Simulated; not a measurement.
## Generalised stacking fault on (111) (shuffle set) of a GaAs-GaSb solid solution (48 atoms): a reference run and its variants

The cell holds 48 atoms: 24 Ga, 10 Sb and 14 As. Its edges and angles: a = 8.267 Å, b = 7.159 Å, c = 20.296 Å, α = 90.0°, β = 86.1°, γ = 90.0°. It derives from GaAs and GaSb. Zinc-blende GaAs lattice (a = 5.8453 Å, the value set for the mixture), cell with z along [111], 2 x 1 x 2 periods; the third cell vector is tilted by 0.333 of 1/2[1-10] and lengthened by 0 Å, so the cell holds one fault (shuffle set); displaced by a Gaussian of 0.01 Å; 10 of 24 As sites given to Sb at random (lattice constant by Vegard's rule between GaAs and GaSb).

Geometry: as built.

Reference run: Kohn-Sham DFT, PBE, PAW (set soft_2), plane waves, cutoff 420 eV, k-mesh 2×2×1, gaussian smearing of 0.025 eV.

| Item | Value |
| --- | --- |
| r.m.s. force component | 0.569 eV/Å |
| pressure | 3.535 GPa |
| gap (highest filled to lowest empty level) | 0.051 eV |
| SCF cycles | 8 |
| time | 5.1 min on 4 threads of Intel Xeon Platinum 8259CL at 2.50GHz (Skylake/Cascade Lake), shared host |

Q: Estimate how much each variant changes the results, and its time and memory.
- k-mesh 3×3×2
- Γ point alone
- functional PBEsol
- functional r2SCAN (500 eV)
- cutoff 300 eV

Each row is set against the plane-wave reference (Kohn-Sham DFT, PBE, PAW (set soft_2), plane waves; r.m.s. force component 0.569 eV/Å). Energies are set beside the reference only for runs with its functional, potentials and electron count. The program adds a Pulay correction for the finite basis to its stress, so pressure follows the cutoff otherwise than in a code without one. Times are for 4 threads of Intel Xeon Platinum 8259CL at 2.50GHz (Skylake/Cascade Lake), shared host. The reference's time includes Bader charges, ELF and grids, which some other runs skip.

```
                       run  Δ force, r.m.s. (meV/Å)  share of r.m.s. force (%)  Δ energy (meV/atom)  Δ pressure (GPa)  cycles     time  host memory (GiB)
                 reference                        -                          -                    -                 -       8  5.1 min                5.3
              k-mesh 3×3×2                     24.7                       4.34                -21.6            -0.138      10  4.9 min                4.9
             Γ point alone                      173                       30.4                  235              1.64      10     17 s                1.7
         functional PBEsol                     22.6                       3.98                    -             -2.82       9     63 s                5.3
functional r2SCAN (500 eV)                     51.2                       9.00                    -             -2.53      10  2.3 min                6.0
             cutoff 300 eV                     3.83                      0.674                  102            0.0653       9     51 s                5.0
```

Among the changes of functional, dispersion, potentials or spin set against this reference, functional r2SCAN (500 eV) moves the forces most, by 51 meV/Å r.m.s. (9.0 %). Among numerical settings the force difference runs from 3.8 meV/Å (cutoff 300 eV) to 173 meV/Å (Γ point alone). The tighter setting k-mesh 3×3×2 moves forces by 4.3 %, so the reference isn't converged in that respect. 

[Logs are printed without paths, hosts, clocks, repeated set-up lines and the standing remarks that a program may print on its own settings, such as how far it seeks lower states.]

[Hosts, paths, dates, database ids (printed as entryN), source tags and the programs' standing remarks are cut or masked in the printed files.]
